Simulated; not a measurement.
# NbC/BP/NbC: conductance against the thickness of the layer, part 3 of 3

Wanted: T(E), the conductance and its decay constant for NbC/BP/NbC. Both electrodes are NbC rock salt(111); the barrier is BP zinc blende(111) (whole bilayers). In the first transport cell, after relaxation, the nearest pair of electrode and barrier is Nb–P at 2.91 Å, at a slant, at the lower face and Nb–B at 2.62 Å, at a slant, at the upper one. All share a net of side 3.182 Å, which strains the lower electrode by +0.0 % and the barrier by -1.1 %, against typed lattice constants near PBE's. The first steps treat the bulk electrodes alone.

PBE DFT, plane waves, PAW files (the session's first sound run).

So far, transmission at the Fermi level (a spin, zone mean): step 4 (T(E) of the junction) 0.120; step 5 (conductance, atomic planes in the barrier 4, gap between the electrodes 7.55 Å) 0.264; step 6 (conductance, 36 atoms) 0.159; step 7 (conductance on a fine mesh, atomic planes in the barrier 8, gap between the …) 0.0599; step 8 (conductance on a fine mesh, atomic planes in the barrier 10, gap between the …) 0.0262.

### 12. The same cell, other settings, 36 atoms: total_charge = -1

This step: PBE DFT, plane waves, PAW files; ballistic transmission by layer matching between semi-infinite leads; changed: total_charge = -1.

System of this step: NbC/BP/NbC. The cell holds 36 atoms: 16 Nb, 14 C, 3 P and 3 B. Its edges and angles: a = 3.182 Å, b = 3.182 Å, c = 59.902 Å, α = 90.0°, β = 90.0°, γ = 120.0°. Regions: left electrode, 15 atoms (8 Nb and 7 C); barrier, 6 atoms (3 P and 3 B); right electrode, 15 atoms (8 Nb and 7 C). Vacuum lies along c. The cell carries charge −1.

It is meant to test what a charged cell does. Where the input is shown as a difference, that is against the step before, not the twin.

The input, input.yaml:

```yaml
crystal:
  lattice:
    - [3.182, 0.0, 0.0]
    - [-1.591, 2.7556928348, 0.0]
    - [0.0, 0.0, 59.9021979385]
  atoms:
    - { symbol: Nb, position: [0.33333333, 0.66666667, 0.1168571478] }
    - { symbol: C, position: [0.66666667, 0.33333333, 0.1384187235] }
    - { symbol: Nb, position: [0.0, 0.0, 0.1599802991] }
    - { symbol: C, position: [0.33333333, 0.66666667, 0.1815418747] }
    - { symbol: Nb, position: [0.66666667, 0.33333333, 0.2031034504] }
    - { symbol: C, position: [0.0, 0.0, 0.224665026] }
    - { symbol: Nb, position: [0.33333333, 0.66666667, 0.2462266016] }
    - { symbol: C, position: [0.66666667, 0.33333333, 0.2677881773] }
[... 24 atom lines left out ...]
    - { symbol: C, position: [0.33333333, 0.66666667, 0.8184581253] }
    - { symbol: Nb, position: [0.66666667, 0.33333333, 0.8400197009] }
    - { symbol: C, position: [0.0, 0.0, 0.8615812765] }
    - { symbol: Nb, position: [0.33333333, 0.66666667, 0.8831428522] }
kpoints:
  mp_grid: { grid: [12, 12, 1] }
scf:
  occupations: { method: fermi_dirac, width: 0.1 }
  max_iter: 150
hamiltonian:
  xc: pbe
output:
  transmission:
    kmesh: [12, 12]
    e_range: [-2, 3]
    de: 0.1
    leads: [[6, 8], [28, 30]]
  dos: { projected: true, e_range: [-6, 5], de: 0.05 }
  write_potential: true
  write_density: true
  volumetric_format: npy
total_charge: -1
```

Launch:

```console
dft run input.yaml --threads 4 --pin off --max-ram 10240MiB --backend cpu --events-out ev --progress --plain --runs-dir out
```

The job ended after 9.2 min (4 threads of Arm Neoverse N1, shared host; peak memory 3.3 GiB).

Numbers from this step:

| Quantity | Value |
| --- | --- |
| free energy | -79086.6080 eV |
| Fermi energy | 13.30 eV |
| transmission at the Fermi level (a spin, zone mean) | 0.1468 |
| channels of the lower lead | 1.333 |
| channels of the upper lead | 1.333 |
| potential step in the lower lead | 33.9 meV |
| potential step in the upper lead | 40.2 meV |

One spin. Table of transmission, zone mean by energy, zero at the Fermi level:

energy (eV), transmission, zone mean and a bar:
```
    -2.00      0.018 #
    -1.80      0.006 
    -1.50      0.049 ##
    -1.30      0.055 ##
    -1.00      0.069 ###
    -0.80      0.084 ####
    -0.60      0.081 ####
    -0.30      0.102 #####
    -0.10      0.134 ######
     0.00      0.147 #######
     0.10      0.157 ########
     0.30      0.207 ##########
     0.40      0.091 ####
     0.60      0.051 ##
     0.90      0.142 #######
     1.00      0.191 #########
     1.10      0.180 #########
     1.30      0.124 ######
     1.60      0.200 ##########
     1.80      0.243 ############
     2.00      0.425 #####################
     2.20      0.429 #####################
     2.30      0.399 ####################
     2.50      0.350 #################
     2.70      0.429 #####################
     2.80      0.337 #################
     3.00      0.607 ##############################
```

One spin. Table of open channels, zone mean by energy, zero at the Fermi level:

```tsv
energy (eV)	lower lead	upper lead
-2.00	0.417	0.417
-1.80	0.292	0.292
-1.50	0.5	0.5
-1.30	0.646	0.646
-1.00	0.938	0.938
-0.80	0.965	0.965
-0.60	1.01	1.01
-0.30	1.20	1.20
-0.10	1.25	1.25
0.00	1.33	1.33
0.10	1.46	1.38
0.40	1.39	1.39
0.60	1.64	1.64
0.90	1.85	1.85
1.10	1.81	1.81
1.30	1.72	1.72
1.60	1.85	1.85
1.80	2.39	2.39
2.00	2.39	2.39
2.30	1.69	1.69
2.50	1.65	1.65
2.80	1.31	1.31
3.00	1.56	1.56
```

Transmission over k1 and k2. At 0.0000 eV from the Fermi level.

Ten even steps from '_' (0.000) to '@' (0.804):
```
__..::____::..____....__
__::--......--::__..__..
____..__....__..____....
____....::**::....______
__::....**@@@@**....::__
__..--__::@@__@@::__--..
____::....**@@@@**....::
________....::**::....__
__....____..__....__..__
__..__..__::--......--::
____....____..::____::..
________________________
```
Columns: k1 (b1) from -0.5 to 0.417; rows upwards: k2 (b2) from -0.5 to 0.417.

Open channels of the lower lead over k1 and k2. At 0.0000 eV from the Fermi level.

Ten even steps from '0' (0.00) to '9' (3.00):
```
333663333333
333636333303
666333366633
363366633633
336366663633
333366966333
333636666363
333633666336
633666333366
330333363633
333333336633
333633333633
```
Columns: k1 (b1) from -0.5 to 0.417; rows upwards: k2 (b2) from -0.5 to 0.417.

Projected DOS an atom over height of the atomic layer and energy from the Fermi level. Layers: Nb C Nb C Nb C Nb C Nb C Nb C Nb C Nb P B P B P B Nb C Nb C Nb C Nb C Nb C Nb C Nb C Nb; projections on atoms miss part of the total, and the computed bands can run out at the top of the range; a column is the mean of 3 neighbouring layers, the last of those left over.

Values in states/eV, 22 rows by 12 columns, each cell a mean:
```
1.27 0.54 0.96 0.52 0.80 0.15 0.18 0.87 0.51 0.92 0.55 1.27
0.83 0.44 0.70 0.47 0.54 0.09 0.12 0.62 0.44 0.70 0.42 0.82
0.60 0.46 0.62 0.44 0.48 0.07 0.12 0.59 0.41 0.64 0.46 0.63
0.53 0.38 0.45 0.44 0.41 0.07 0.12 0.56 0.39 0.45 0.36 0.49
0.59 0.35 0.49 0.36 0.55 0.13 0.16 0.59 0.40 0.50 0.39 0.62
0.71 0.27 0.37 0.24 0.62 0.12 0.12 0.41 0.26 0.36 0.26 0.70
0.84 0.26 0.42 0.28 0.55 0.10 0.11 0.40 0.28 0.41 0.26 0.82
0.87 0.23 0.32 0.24 0.42 0.10 0.10 0.36 0.24 0.33 0.23 0.87
0.53 0.22 0.17 0.19 0.33 0.14 0.16 0.39 0.23 0.20 0.22 0.51
0.39 0.29 0.26 0.30 0.39 0.21 0.19 0.29 0.23 0.24 0.29 0.43
0.12 0.15 0.15 0.16 0.17 0.24 0.25 0.22 0.15 0.14 0.14 0.11
0.09 0.13 0.13 0.12 0.12 0.31 0.31 0.23 0.16 0.15 0.14 0.10
0.22 0.23 0.22 0.24 0.26 0.55 0.43 0.31 0.24 0.21 0.23 0.21
0.34 0.31 0.31 0.30 0.33 0.65 0.45 0.32 0.28 0.31 0.30 0.33
0.76 0.48 0.46 0.44 0.39 0.51 0.32 0.30 0.41 0.45 0.48 0.74
0.90 0.55 0.57 0.65 0.55 0.38 0.34 0.45 0.60 0.56 0.55 0.90
1.22 1.17 1.26 1.33 1.36 0.47 0.42 1.10 1.29 1.26 1.14 1.22
1.17 2.00 2.16 1.97 1.51 0.56 0.53 1.57 2.05 2.17 2.01 1.18
0.90 1.02 0.89 0.84 1.09 0.54 0.51 1.25 0.87 0.92 1.07 0.92
0.44 0.47 0.51 0.54 0.64 0.44 0.47 0.78 0.55 0.50 0.46 0.44
0.39 0.47 0.40 0.41 0.39 0.40 0.40 0.39 0.41 0.39 0.47 0.39
0.37 0.48 0.50 0.47 0.44 0.41 0.42 0.44 0.48 0.52 0.50 0.39
```
Columns: height of the atomic layer (Å) from 8.29 to 51.6 (not evenly spaced); rows upwards: energy from the Fermi level (eV) from -6 to 1.7.

The transmission at the Fermi level, both spins, is 0.294 against 0.241 in the twin: a change of +22 %, at 1.9 times the CPU time.

### 13. The same cell, other settings, 34 atoms

This step: PBE DFT, plane waves, PAW files; ballistic transmission by layer matching between semi-infinite leads; changed: output.transmission.e_range = [1, -1].

System of this step: NbC/BP/NbC. The cell holds 34 atoms: 16 Nb, 14 C, 2 P and 2 B. Cell: a = 3.182 Å, b = 3.182 Å, c = 57.257 Å, α = 90.0°, β = 90.0°, γ = 120.0°. Regions: left electrode, 15 atoms (8 Nb and 7 C); barrier, 4 atoms (2 P and 2 B); right electrode, 15 atoms (8 Nb and 7 C). Vacuum lies along c.

This run repeats an earlier one, its twin (the conductance run, 4 atomic planes between the electrodes), with one setting changed (output.transmission.e_range; files written aside). The setting was drawn as a possible misstep, on purpose. Where the input is shown as a difference, that is against the step before, not the twin.

The input, input.yaml:

```yaml
crystal:
  lattice:
    - [3.182, 0.0, 0.0]
    - [-1.591, 2.7556928348, 0.0]
    - [0.0, 0.0, 57.256953315]
  atoms:
    - { symbol: Nb, position: [0.33333333, 0.66666667, 0.1222558937] }
    - { symbol: C, position: [0.66666667, 0.33333333, 0.1448136041] }
    - { symbol: Nb, position: [0.0, 0.0, 0.1673713145] }
    - { symbol: C, position: [0.33333333, 0.66666667, 0.1899290249] }
    - { symbol: Nb, position: [0.66666667, 0.33333333, 0.2124867354] }
    - { symbol: C, position: [0.0, 0.0, 0.2350444458] }
    - { symbol: Nb, position: [0.33333333, 0.66666667, 0.2576021562] }
    - { symbol: C, position: [0.66666667, 0.33333333, 0.2801598666] }
[... 22 atom lines left out ...]
    - { symbol: C, position: [0.0, 0.0, 0.8100709751] }
    - { symbol: Nb, position: [0.33333333, 0.66666667, 0.8326286855] }
    - { symbol: C, position: [0.66666667, 0.33333333, 0.8551863959] }
    - { symbol: Nb, position: [0.0, 0.0, 0.8777441063] }
kpoints:
  mp_grid: { grid: [12, 12, 1] }
scf:
  occupations: { method: fermi_dirac, width: 0.1 }
  max_iter: 150
hamiltonian:
  xc: pbe
output:
  transmission:
    kmesh: [30, 30]
    e_range: [1, -1]
    de: 0.0375
    leads: [[6, 8], [26, 28]]
```

The job ended after 0.07 s (4 threads; peak memory 0.079 GiB).

The program refused the input before any cycle.

The program's message: “Error: invalid value for `output.transmission.e_range`: [1, -1] eV must be finite with min < max”

The change that led to it: output.transmission.e_range = [1, -1].

### 14. Outcome

| Property | Result |
| --- | --- |
| 1/G at 7.55 Å gap | 0.00425 Ω um² |
| 1/G at 18.1 Å gap | 0.1000 Ω um² |
| decay constant β | 0.3 Å⁻¹ |

In words: A fit of ln G against d gives β = 0.3 Å⁻¹, and step by step the slopes are 0.24, 0.32, 0.32 and 0.33 Å⁻¹. They differ by more than a fifth, so the fit is an average; how much of this is a real bend and how much error of the runs wasn't traced. At the Fermi level the layers of the barrier in the wide-window run (6 planes) hold from 0.078 to 0.20 states an eV and atom: none is empty there, through tails of the electrodes' states or through bands of its own. The program's largest error estimate on these conductances is 59 %, from the leads' potential steps, in the run that gave 1.0e13 S/m². In 5 of these 5 runs a lead's potential steps by more than 25 meV, which the program flags as too much. No spin-orbit coupling, phonons, disorder or image charges enter; the interfaces are ordered, one cell wide and lattice-matched by strain. Semilocal gaps are too small, which can bring a band edge of the barrier nearer to the Fermi level than it is.

[Logs are printed without paths, hosts, clocks, repeated set-up lines and the standing remarks that a program may print on its own settings, such as how far it seeks lower states.]

[Hosts, paths, dates, database ids (printed as entryN), source tags and the programs' standing remarks are cut or masked in the printed files.]
